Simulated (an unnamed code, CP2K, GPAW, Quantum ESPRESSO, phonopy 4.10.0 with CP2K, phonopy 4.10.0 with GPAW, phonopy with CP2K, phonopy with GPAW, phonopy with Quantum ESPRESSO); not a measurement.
# TlIn2 (P6/mmm): modes at Γ in several programs, part 2 of 2

Aim: the zone-centre modes of TlIn2 (P6/mmm) from the forces on displaced atoms, in more than one program.

Quantum ESPRESSO 7.5; DFT LDA, scalar-relativistic, plane waves, JTH PAW pseudopotentials (first level; the others are named where they enter).

So far, highest optical zone-centre mode (no LO-TO term) (cm⁻¹): step 5 (from forces to phonons, Quantum ESPRESSO LDA (own cell)) 105.

The structure was built from a prototype and need not be the compound's stable phase.

### Step 8. Force constants by phonopy, GPAW LDA (own cell)

Level of this step: DFT LDA, scalar-relativistic, plane waves, GPAW PAW setups (phonopy 4.10.0 with GPAW).

Input file phonons.py:

```python
import numpy as np
import phonopy

ph = phonopy.load('phonopy_disp.yaml', produce_fc=False, is_nac=False)
f = np.load('forces.npy')
ph.forces = f - f.mean(axis=1, keepdims=True)
ph.produce_force_constants()
ph.symmetrize_force_constants()
ph.run_qpoints([[0, 0, 0]])
print('THz', np.round(ph.qpoints.frequencies[0], 3))
ph.set_irreps([0, 0, 0], degeneracy_tolerance=0.05)
ph.show_irreps()
```

Started as:

```sh
$ python phonons.py
```

Log:

```text
THz [-0.     0.     0.     0.35   1.182  2.103  2.103  3.154  3.154]

-------------------------------
  Irreducible representations
-------------------------------
q-point: [0. 0. 0.]
Point group: 6/mmm
Point group at q-point: 6/mmm

Original rotation matrices:

     1         2         3         4         5         6
 --------  --------  --------  --------  --------  --------
  1  0  0  -1  0  0   1 -1  0  -1  1  0   0 -1  0   0  1  0
  0  1  0   0 -1  0   1  0  0  -1  0  0   1 -1  0  -1  1  0
  0  0  1   0  0 -1   0  0  1   0  0 -1   0  0  1   0  0 -1

     7         8         9        10        11        12
 --------  --------  --------  --------  --------  --------
 -1  0  0   1  0  0  -1  1  0   1 -1  0   0  1  0   0 -1  0
  0 -1  0   0  1  0  -1  0  0   1  0  0  -1  1  0   1 -1  0
  0  0  1   0  0 -1   0  0  1   0  0 -1   0  0  1   0  0 -1

    13        14        15        16        17        18
 --------  --------  --------  --------  --------  --------
  0 -1  0   0  1  0  -1  0  0   1  0  0  -1  1  0   1 -1  0
 -1  0  0   1  0  0  -1  1  0   1 -1  0   0  1  0   0 -1  0
  0  0 -1   0  0  1   0  0 -1   0  0  1   0  0 -1   0  0  1

    19        20        21        22        23        24
 --------  --------  --------  --------  --------  --------
  0  1  0   0 -1  0   1  0  0  -1  0  0   1 -1  0  -1  1  0
  1  0  0  -1  0  0   1 -1  0  -1  1  0   0 -1  0   0  1  0
  0  0 -1   0  0  1   0  0 -1   0  0  1   0  0 -1   0  0  1

Transformation matrix:

 1.000  0.000  0.000
 0.000  1.000  0.000
 0.000  0.000  1.000

Rotation matrices after transformation matrix:

     E         i        C6        S3        C3        S6
 --------  --------  --------  --------  --------  --------
  1  0  0  -1  0  0   1 -1  0  -1  1  0   0 -1  0   0  1  0
  0  1  0   0 -1  0   1  0  0  -1  0  0   1 -1  0  -1  1  0
  0  0  1   0  0 -1   0  0  1   0  0 -1   0  0  1   0  0 -1

    C2        sgh       C3        S6        C6        S3
 --------  --------  --------  --------  --------  --------
 -1  0  0   1  0  0  -1  1  0   1 -1  0   0  1  0   0 -1  0
  0 -1  0   0  1  0  -1  0  0   1  0  0  -1  1  0   1 -1  0
  0  0  1   0  0 -1   0  0  1   0  0 -1   0  0  1   0  0 -1

   C2''       sgv       C2'       sgd      C2''       sgv
 --------  --------  --------  --------  --------  --------
  0 -1  0   0  1  0  -1  0  0   1  0  0  -1  1  0   1 -1  0
 -1  0  0   1  0  0  -1  1  0   1 -1  0   0  1  0   0 -1  0
  0  0 -1   0  0  1   0  0 -1   0  0  1   0  0 -1   0  0  1

    C2'       sgd      C2''       sgv       C2'       sgd
 --------  --------  --------  --------  --------  --------
  0  1  0   0 -1  0   1  0  0  -1  0  0   1 -1  0  -1  1  0
  1  0  0  -1  0  0   1 -1  0  -1  1  0   0 -1  0   0  1  0
  0  0 -1   0  0  1   0  0 -1   0  0  1   0  0 -1   0  0  1

Character table:

  1 (  -0.000): Not found. Try adjusting tolerance value in IRREPS.
    ( 3,   0.0) ( 3, 180.0) ( 2,   0.0) ( 2, 180.0) ( 0,   0.0) ( 0,   0.0)
    ( 1, 180.0) ( 1,   0.0) ( 0,   0.0) ( 0,   0.0) ( 2,   0.0) ( 2, 180.0)
    ( 1, 180.0) ( 1,   0.0) ( 1, 180.0) ( 1,   0.0) ( 1, 180.0) ( 1,   0.0)
    ( 1, 180.0) ( 1,   0.0) ( 1, 180.0) ( 1,   0.0) ( 1, 180.0) ( 1,   0.0)

  4 (   0.350): B1g
    ( 1,   0.0) ( 1,   0.0) ( 1, 180.0) ( 1, 180.0) ( 1,   0.0) ( 1,   0.0)
    ( 1, 180.0) ( 1, 180.0) ( 1,   0.0) ( 1,   0.0) ( 1, 180.0) ( 1, 180.0)
    ( 1, 180.0) ( 1, 180.0) ( 1,   0.0) ( 1,   0.0) ( 1, 180.0) ( 1, 180.0)
    ( 1,   0.0) ( 1,   0.0) ( 1, 180.0) ( 1, 180.0) ( 1,   0.0) ( 1,   0.0)

  5 (   1.182): A2u
    ( 1,   0.0) ( 1, 180.0) ( 1,   0.0) ( 1, 180.0) ( 1,   0.0) ( 1, 180.0)
    ( 1,   0.0) ( 1, 180.0) ( 1,   0.0) ( 1, 180.0) ( 1,   0.0) ( 1, 180.0)
    ( 1, 180.0) ( 1,   0.0) ( 1, 180.0) ( 1,   0.0) ( 1, 180.0) ( 1,   0.0)
    ( 1, 180.0) ( 1,   0.0) ( 1, 180.0) ( 1,   0.0) ( 1, 180.0) ( 1,   0.0)

  6 (   2.103): E1u
    ( 2,   0.0) ( 2, 180.0) ( 1,   0.0) ( 1, 180.0) ( 1, 180.0) ( 1,   0.0)
    ( 2, 180.0) ( 2,   0.0) ( 1, 180.0) ( 1,   0.0) ( 1,   0.0) ( 1, 180.0)
    ( 0,   0.0) ( 0,   0.0) ( 0,   0.0) ( 0,   0.0) ( 0,   0.0) ( 0,   0.0)
    ( 0,   0.0) ( 0,   0.0) ( 0,   0.0) ( 0,   0.0) ( 0,   0.0) ( 0,   0.0)

  8 (   3.154): E2g
    ( 2,   0.0) ( 2,   0.0) ( 1, 180.0) ( 1, 180.0) ( 1, 180.0) ( 1, 180.0)
    ( 2,   0.0) ( 2,   0.0) ( 1, 180.0) ( 1, 180.0) ( 1, 180.0) ( 1, 180.0)
    ( 0,   0.0) ( 0,   0.0) ( 0,   0.0) ( 0,   0.0) ( 0,   0.0) ( 0,   0.0)
    ( 0,   0.0) ( 0,   0.0) ( 0,   0.0) ( 0,   0.0) ( 0,   0.0) ( 0,   0.0)
```

Numbers from this step:

```
highest optical zone-centre mode (no LO-TO term) : 105.2 cm⁻¹
lowest optical zone-centre mode                  : 11.69 cm⁻¹
```

No LO-TO term; unit eigenvectors of the mass-weighted matrix. Modes at Γ, with each element's share of the kinetic energy:

| mode | frequency (cm⁻¹) | Tl % | In % |
| --- | --- | --- | --- |
| 1 | 0.0 | 47 | 53 |
| 2 | 0.0 | 47 | 53 |
| 3 | 0.0 | 47 | 53 |
| 4 | 11.7 | 0 | 100 |
| 5 | 39.4 | 53 | 47 |
| 6 | 70.2 | 53 | 47 |
| 7 | 70.2 | 53 | 47 |
| 8 | 105.2 | 0 | 100 |
| 9 | 105.2 | 0 | 100 |

Displacements in mode 5 (39.4 cm⁻¹), the largest set to 1:
```
Tl1  0.00  0.00  1.00
In2  0.00  0.00 -0.89
In3  0.00  0.00 -0.89
```

Displacements in mode 7 (70.2 cm⁻¹), the largest set to 1:
```
Tl1  0.00  1.00  0.00
In2  0.00 -0.89  0.00
In3  0.00 -0.89  0.00
```

The highest optical mode goes from 105.5 cm⁻¹ in the first level to 105.2 cm⁻¹, in a cell 0.9 % larger.

### Step 9. The two compared: Quantum ESPRESSO LDA JTH PAW 40 (own cell) and GPAW LDA 500 (own cell)

Modes are matched by rank at each shared wavevector, so modes of unlike symmetry can be paired where their order differs.

Worked out from the results:

* root-mean-square difference: 1.23 cm⁻¹
* largest difference: 2.94 cm⁻¹

Mode numbers are those of the first run; the acoustic modes at Γ are left out. Frequencies side by side, by row:

| q (reciprocal lattice) | mode | Quantum ESPRESSO LDA JTH PAW 40 (own cell) (cm⁻¹) | GPAW LDA 500 (own cell) (cm⁻¹) |
| --- | --- | --- | --- |
| 0 0 0 | 4 | 11.19 | 11.69 |
| 0 0 0 | 5 | 36.48 | 39.42 |
| 0 0 0 | 6 | 70.26 | 70.15 |
| 0 0 0 | 7 | 70.26 | 70.15 |
| 0 0 0 | 8 | 105.5 | 105.2 |
| 0 0 0 | 9 | 105.5 | 105.2 |

The largest difference on the solved modes is 2.9 cm⁻¹, 2.8 % of the first level's highest frequency.

### Step 10. Forces on displaced atoms, CP2K LDA DZVP-MOLOPT-SR-GTH

Gaussian orbitals (DZVP-MOLOPT-SR-GTH) carry the states and a plane-wave grid the density; both limit the forces.

This step: DFT LDA, Gaussian and plane waves, DZVP-MOLOPT-SR-GTH basis, GTH pseudopotentials (CP2K 2026.2).

Input file forces.py:

```python
import os
import numpy as np
from ase.io import read, write
from ase.units import Rydberg
from ase.calculators.cp2k import CP2K
from glob import glob

INP = '''&FORCE_EVAL
 &DFT
  &XC
   &XC_FUNCTIONAL PADE
   &END
  &END
  &MGRID
   REL_CUTOFF 60
  &END
  &QS
   EPS_DEFAULT 1E-12
  &END
  &KPOINTS
   SCHEME MONKHORST-PACK 9 9 14
   GAMMA_CENTERED T
  &END
  &SCF
   EPS_SCF 2E-8
   SCF_GUESS ATOMIC
   ADDED_MOS 8
   &DIAGONALIZATION
   &END
   &MIXING
    METHOD BROYDEN_MIXING
    ALPHA 0.2
    NBUFFER 10
   &END
   &SMEAR
    METHOD FERMI_DIRAC
    ELECTRONIC_TEMPERATURE 1160
   &END
  &END
 &END
&END'''

def calculator(label):
    return CP2K(command='mpirun -n 4 cp2k.psmp -s', label=label, xc=None, basis_set='DZVP-MOLOPT-SR-GTH', basis_set_file='BASIS_MOLOPT',
                potential_file='GTH_POTENTIALS', pseudo_potential='GTH-PADE', cutoff=800 * Rydberg, max_scf=200,
                stress_tensor=False, print_level='MEDIUM', inp=INP)

forces = []
for name in sorted(glob('POSCAR-*')):
    atoms = read(name, format='vasp')
    atoms.calc = calculator(name.replace('POSCAR', 'disp'))
    forces.append(atoms.get_forces())
    print(name, 'energy', round(atoms.get_potential_energy(), 6), 'eV  largest force', round(float(abs(forces[-1]).max()), 5), 'eV/A', flush=True)
    atoms.calc.close()
np.save('forces.npy', np.array(forces))
```

Input file POSCAR:

```
Tl In
 1.0000000000000000
     5.3080208250476506    0.0000000000000000    0.0000000000000000
    -2.6540104125238249    4.5968808783081023    0.0000000000000000
     0.0000000000000000    0.0000000000000000    3.1351138999999986
 Tl  In 
   1   2
Direct
  0.0000000000000000  0.0000000000000000  0.0000000000000000
  0.6666666666666666  0.3333333333333333  0.5000000000000000
  0.3333333333333333  0.6666666666666666  0.5000000000000000
```

Input file displace.py:

```python
import phonopy
from phonopy.interface.calculator import read_crystal_structure, write_supercells_with_displacements

cell, info = read_crystal_structure('POSCAR', interface_mode='vasp')
ph = phonopy.Phonopy(cell, supercell_matrix=[1, 1, 1], primitive_matrix='P')
ph.generate_displacements(distance=0.02)
write_supercells_with_displacements('vasp', ph.supercell, ph.supercells_with_displacements)
ph.save('phonopy_disp.yaml')
print(len(ph.supercells_with_displacements), 'displaced supercells of', len(ph.supercell), 'atoms')
```

Started as:

```sh
$ python displace.py
$ python forces.py
```

Log:

```text
POSCAR-001 energy -4428.642887 eV  largest force 0.03497 eV/A
POSCAR-002 energy -4428.642785 eV  largest force 0.04921 eV/A
```

Numbers from this step:

* net force left over, by displaced cell: 0, 3.00e-5 eV/Å

The largest force components lie between 0.035 and 0.049 eV/Å.

### Step 11. From forces to phonons, CP2K LDA DZVP-MOLOPT-SR-GTH

phonons.py is that of step 8.

Started as:

```sh
$ python phonons.py
```

Log:

```text
THz [-0.     0.     0.     0.214  1.093  2.142  2.142  3.163  3.163]

-------------------------------
  Irreducible representations
-------------------------------
q-point: [0. 0. 0.]
Point group: 6/mmm
Point group at q-point: 6/mmm

Original rotation matrices:

     1         2         3         4         5         6
 --------  --------  --------  --------  --------  --------
  1  0  0  -1  0  0   1 -1  0  -1  1  0   0 -1  0   0  1  0
  0  1  0   0 -1  0   1  0  0  -1  0  0   1 -1  0  -1  1  0
  0  0  1   0  0 -1   0  0  1   0  0 -1   0  0  1   0  0 -1

     7         8         9        10        11        12
 --------  --------  --------  --------  --------  --------
[...]
13        14        15        16        17        18
 --------  --------  --------  --------  --------  --------
[...]
19        20        21        22        23        24
[...]
Transformation matrix:

 1.000  0.000  0.000
 0.000  1.000  0.000
 0.000  0.000  1.000

Rotation matrices after transformation matrix:

     E         i        C6        S3        C3        S6
[...]
C2        sgh       C3        S6        C6        S3
[...]
C2''       sgv       C2'       sgd      C2''       sgv
 --------  --------  --------  --------  --------  --------
[...]
C2'       sgd      C2''       sgv       C2'       sgd
 --------  --------  --------  --------  --------  --------
[...]
1  0  0  -1  0  0   1 -1  0  -1  1  0   0 -1  0   0  1  0
  0  0 -1   0  0  1   0  0 -1   0  0  1   0  0 -1   0  0  1

Character table:

  1 (  -0.000): Not found. Try adjusting tolerance value in IRREPS.
    ( 3,   0.0) ( 3, 180.0) ( 2,   0.0) ( 2, 180.0) ( 0,   0.0) ( 0,   0.0)
    ( 1, 180.0) ( 1,   0.0) ( 0,   0.0) ( 0,   0.0) ( 2,   0.0) ( 2, 180.0)
    ( 1, 180.0) ( 1,   0.0) ( 1, 180.0) ( 1,   0.0) ( 1, 180.0) ( 1,   0.0)
[...]
4 (   0.214): B1g
[...]
5 (   1.093): A2u
[...]
6 (   2.142): E1u
[...]
8 (   3.163): E2g
[...]
( 0,   0.0) ( 0,   0.0) ( 0,   0.0) ( 0,   0.0) ( 0,   0.0) ( 0,   0.0)
    ( 0,   0.0) ( 0,   0.0) ( 0,   0.0) ( 0,   0.0) ( 0,   0.0) ( 0,   0.0)
```

Numbers from this step:

* highest optical zone-centre mode (no LO-TO term): 105.5 cm⁻¹
* lowest optical zone-centre mode: 7.13 cm⁻¹

No LO-TO term; unit eigenvectors of the mass-weighted matrix. The modes at Γ (shares of kinetic energy by element, %):

| mode | frequency (cm⁻¹) | Tl % | In % |
| --- | --- | --- | --- |
| 1 | 0.0 | 47 | 53 |
| 2 | 0.0 | 47 | 53 |
| 3 | 0.0 | 47 | 53 |
| 4 | 7.1 | 0 | 100 |
| 5 | 36.5 | 53 | 47 |
| 6 | 71.5 | 53 | 47 |
| 7 | 71.5 | 53 | 47 |
| 8 | 105.5 | 0 | 100 |
| 9 | 105.5 | 0 | 100 |

The highest optical mode goes from 105.5 cm⁻¹ in the first level to 105.5 cm⁻¹ in the same cell.

### Step 12. Side by side: Quantum ESPRESSO LDA JTH PAW 40 (own cell) and CP2K LDA DZVP-MOLOPT-SR-GTH 800

Modes are paired by rank here, not by symmetry.

Numbers from this step:

```
root-mean-square difference : 1.8 cm⁻¹
largest difference          : 4.06 cm⁻¹
```

Mode numbers are those of the first run; the acoustic modes at Γ are left out. Frequencies side by side, by row:

| q (reciprocal lattice) | mode | Quantum ESPRESSO LDA JTH PAW 40 (own cell) (cm⁻¹) | CP2K LDA DZVP-MOLOPT-SR-GTH 800 (cm⁻¹) |
| --- | --- | --- | --- |
| 0 0 0 | 4 | 11.19 | 7.13 |
| 0 0 0 | 5 | 36.48 | 36.45 |
| 0 0 0 | 6 | 70.26 | 71.46 |
| 0 0 0 | 7 | 70.26 | 71.46 |
| 0 0 0 | 8 | 105.5 | 105.5 |
| 0 0 0 | 9 | 105.5 | 105.5 |

The largest difference on the solved modes is 4.1 cm⁻¹, 3.9 % of the first level's highest frequency, between 11 and 7 cm⁻¹ as paired by rank.

### Step 13. The ladder

Results are set side by side.

Optical modes at the zone centre, no LO-TO term. Levels:

| level | volume (Å³/atom) | highest (cm⁻¹) | median (cm⁻¹) | lowest optical (cm⁻¹) | imaginary modes |
| --- | --- | --- | --- | --- | --- |
| Quantum ESPRESSO LDA JTH PAW 40 (own cell) | 25.5 | 105.5 | 70.3 | 11.2 | 0 |
| GPAW LDA 500 (own cell) | 25.72 | 105.2 | 70.2 | 11.7 | 0 |
| CP2K LDA DZVP-MOLOPT-SR-GTH 800 | 25.5 | 105.5 | 71.5 | 7.1 | 0 |

The highest mode spans 105.2 to 105.5 cm⁻¹ over the rows.

### Step 14. What came out

```
space group after relaxation                                                : P6/mmm
highest and lowest optical mode, Quantum ESPRESSO LDA JTH PAW 40 (own cell) : 106 and 11 cm⁻¹
highest and lowest optical mode, GPAW LDA 500 (own cell)                    : 105 and 12 cm⁻¹
highest and lowest optical mode, CP2K LDA DZVP-MOLOPT-SR-GTH 800            : 106 and 7 cm⁻¹
highest optical zone-centre mode (no LO-TO term) (first level)              : 105.5 cm⁻¹
```

What this shows: With Quantum ESPRESSO LDA the optical modes of TlIn2 at the zone centre run from 11 to 105 cm⁻¹, so it is stable at Γ. In the first level's cell, CP2K LDA DZVP-MOLOPT-SR-GTH 800 misses Quantum ESPRESSO LDA JTH PAW 40 by 1.7 % of its highest frequency (root mean square). Each in its own relaxed cell, GPAW LDA 500 misses Quantum ESPRESSO LDA JTH PAW 40 by 1.2 % of its highest frequency (root mean square). GPAW LDA 500 (own cell) and CP2K LDA DZVP-MOLOPT-SR-GTH 800 stand 2.2 % apart by the same measure. The levels ran on unlike k meshes (9×9×12 and 9×9×14), which enters the differences in a metal. Where modes are paired by rank, a crossing of modes can hide larger changes than these shares show. No row of the table has an imaginary mode at the zone centre; other wavevectors were not solved. These are harmonic frequencies at zero temperature: anharmonic shifts and linewidths and thermal expansion are left out. Spin-orbit coupling is left out, which can matter for the heavy elements here. In a metal the frequencies hang on the k mesh and the smearing, most of all near Kohn anomalies. The runs are without spin polarisation, although the cell has an odd electron count or an open d or f shell, so a magnetic state was not tested. The unnamed code's run uses PAW files made for PBE under another functional. The structure is a hypothetical one, built on a prototype. The electrons are smeared by 0.0999611 and 0.1 eV in the forces, which acts like an electron temperature; in a metal or semimetal, modes can move by several per cent with it and with the k mesh.

[Host names and launcher messages were left out of these logs when they were recorded.]

[Logs are printed without paths, hosts, clocks, repeated set-up lines and the standing remarks that a program may print on its own settings, such as how far it seeks lower states.]

[Hosts, paths, dates, database ids (printed as entryN), source tags and the programs' standing remarks are cut or masked in the printed files.]
